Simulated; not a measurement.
# Calculated records

### InP (F-43m):Al_In (0), core-level shifts

The cell holds 64 atoms: 31 In, 32 P and 1 Al. Cell: a = 11.920 Å, b = 11.920 Å, c = 11.920 Å, α = 90.0°, β = 90.0°, γ = 90.0°. It derives from InP (space group F-43m). Nearest the centre at fractional (0.500, 0.500, 0.500): Al57 at 0.00 Å, P8 at 2.42 Å, P46 at 2.42 Å, P31 at 2.42 Å, P53 at 2.43 Å, In12 at 4.17 Å, In34 at 4.17 Å, In42 at 4.17 Å.

* method: plane-wave PAW DFT, PBE; core-level binding energies by total-energy differences with a full core hole, atom by atom; PAW set soft_1
* program: unnamed code
* settings: cutoff 420 eV, 1×1×1 k-mesh, smearing width 0.01 eV, host energy dense -3177.04 eV/atom, host miss at planned k 0.0591169 eV/atom, planned k 1x1x1 Gamma-centred, labelled P_a: 63, In_b: 0, Al_c: 56, P_d: 7, In_e: 11, P_f: 14, In_g: 40, PAW set soft 1, cell from the host's, relaxed in a run of its own
* cost: 1 run, 5.1 min in all on 4 threads of Arm Neoverse V1, shared host (the runs of this entry)
* notes: One k-point samples the zone, so gaps and level spacings can miss the band edges. Keep in mind: sampling at the zone centre alone can move energies of charged and open-shell states by tenths of an eV or more in cells of this size; PBE makes the gap too small and tends to spread out bound carriers; spin–orbit coupling, which can matter with heavy atoms, is left out.
* shift of P 2p on P8, 2.4 Å from the centre: +0.03 eV
* shift of In 3d on In12, 4.2 Å from the centre: +0.02 eV
* shift of P 2p on P15, 4.9 Å from the centre: -0.01 eV
* shift of In 3d on In41, 6.0 Å from the centre: -0.00 eV

The largest shift is +0.03 eV, on P8: under the 0.1 to 0.2 eV that photoemission resolves. Total-energy differences hold the final-state screening. The far atom is only some ångströms off, so it stands for the bulk roughly; holes see their images.

[Hosts, paths, dates, database ids (printed as entryN), source tags and the programs' standing remarks are cut or masked in the printed files.]
